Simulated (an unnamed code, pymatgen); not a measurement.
# Powder patterns of TeI6 with pymatgen

Aim: the powder lines of TeI6, from the structure by a short script. The structure is made up (other elements in a known structure type) and was relaxed with DFT (r2SCAN) in that symmetry; it need not be stable.

Library: pymatgen 2026.9.24; kinematic powder neutron diffraction, constant wavelength, bound coherent scattering lengths of natural elements, Lorentz factor 1/(sin² θ cos θ), nuclear scattering alone.

## Run 1: neutrons of λ = 1.225 Å

Contents of sample.cif:

```cif
data_sample
_cell_length_a 7.25706
_cell_length_b 7.25706
_cell_length_c 18.83511
_cell_angle_alpha 90.0000
_cell_angle_beta 90.0000
_cell_angle_gamma 120.0000
_space_group_name_H-M_alt 'R-3'
_space_group_IT_number 148
loop_
_space_group_symop_operation_xyz
  'x,y,z'
  '-x,-y,-z'
  '-y,x-y,z'
  'y,-x+y,-z'
  '-x+y,-x,z'
  'x-y,x,-z'
  'x+666667/1000000,y+333333/1000000,z+333333/1000000'
  '-x+666667/1000000,-y+333333/1000000,-z+333333/1000000'
  '-y+666667/1000000,x-y+333333/1000000,z+333333/1000000'
  'y+666667/1000000,-x+y+333333/1000000,-z+333333/1000000'
  '-x+y+666667/1000000,-x+333333/1000000,z+333333/1000000'
  'x-y+666667/1000000,x+333333/1000000,-z+333333/1000000'
  'x+333333/1000000,y+666667/1000000,z+666667/1000000'
  '-x+333333/1000000,-y+666667/1000000,-z+666667/1000000'
  '-y+333333/1000000,x-y+666667/1000000,z+666667/1000000'
  'y+333333/1000000,-x+y+666667/1000000,-z+666667/1000000'
  '-x+y+333333/1000000,-x+666667/1000000,z+666667/1000000'
  'x-y+333333/1000000,x+666667/1000000,-z+666667/1000000'
loop_
_atom_site_label
_atom_site_type_symbol
_atom_site_fract_x
_atom_site_fract_y
_atom_site_fract_z
_atom_site_occupancy
  I1 I 0.65821 0.99516 0.24488 1
  Te1 Te 0.000000 0.000000 0.000000 1
```

Contents of run.py:

```python
from pymatgen.analysis.diffraction.neutron import NDCalculator
from pymatgen.io.cif import CifParser

s = CifParser("sample.cif", occupancy_tolerance=1.01).parse_structures(primitive=False)[0]
print(s.composition.formula, "|", len(s), "sites | density %.3f g/cm^3" % s.density)
calc = NDCalculator(wavelength=1.225)
pat = calc.get_pattern(s, two_theta_range=(1, 35))
print("2theta      d       I   hkl x multiplicity")
for tt, d, i, hkls in zip(pat.x, pat.d_hkls, pat.y, pat.hkls):
    if i >= 1:
        print("%7.3f %7.4f %7.2f  " % (tt, d, i) + " ".join("(" + " ".join(map(str, h["hkl"])) + ")x%d" % h["multiplicity"] for h in hkls))
```

```console
$ python run.py
```

```text
Te3 I18 | 21 sites | density 5.155 g/cm^3
2theta      d       I   hkl x multiplicity
 11.794  5.9617    6.23  (1 0 -1 1)x12
 13.457  5.2276    7.30  (1 0 -1 2)x12
 18.708  3.7684    2.41  (1 0 -1 4)x12
 19.436  3.6285    8.35  (2 -1 -1 0)x6
 21.855  3.2311    2.53  (1 0 -1 5)x12
 22.485  3.1416  100.00  (2 -1 -1 3)x12
 22.503  3.1392   13.37  (0 0 0 6)x2
 22.794  3.0996    2.80  (2 0 -2 1)x12
 23.715  2.9808    1.07  (2 0 -2 2)x12
 27.105  2.6138    2.19  (2 0 -2 4)x12
 28.673  2.4736    1.63  (1 0 -1 7)x12
 29.903  2.3740   35.08  (2 -1 -1 6)x12
 30.127  2.3568    2.91  (3 -1 -2 1)x24
 30.844  2.3033    2.14  (3 -1 -2 2)x24
 33.572  2.1208    2.30  (3 -1 -2 4)x24
 34.000  2.0949   39.80  (3 0 -3 0)x6
 34.036  2.0928    2.10  (0 0 0 9)x2
```

Time and hardware: 1.3 s on 4 threads of Arm Neoverse V2, with other jobs on the host, peak memory 0.17 GiB.

17 lines are printed; the strongest is 2 -1 3 at 22.48° (d = 3.142 Å).

**Reading.** The cell of run 1 is trigonal, R-3. All indices obey -h+k+l=3n, so the lattice is rhombohedrally centred (R). The space group sets no further condition on zones or rows. Absences alone leave R3, R-3, R32, R3m and R-3m; intensities must choose among them. pymatgen writes hexagonal indices with four numbers and prints one member of each family of equal d, which need not be the member that the centring allows; its multiplicities count absent members too.

[Logs are printed without paths, hosts, clocks, repeated set-up lines and the standing remarks that a program may print on its own settings, such as how far it seeks lower states.]

[A formula made up here can match a known compound.]
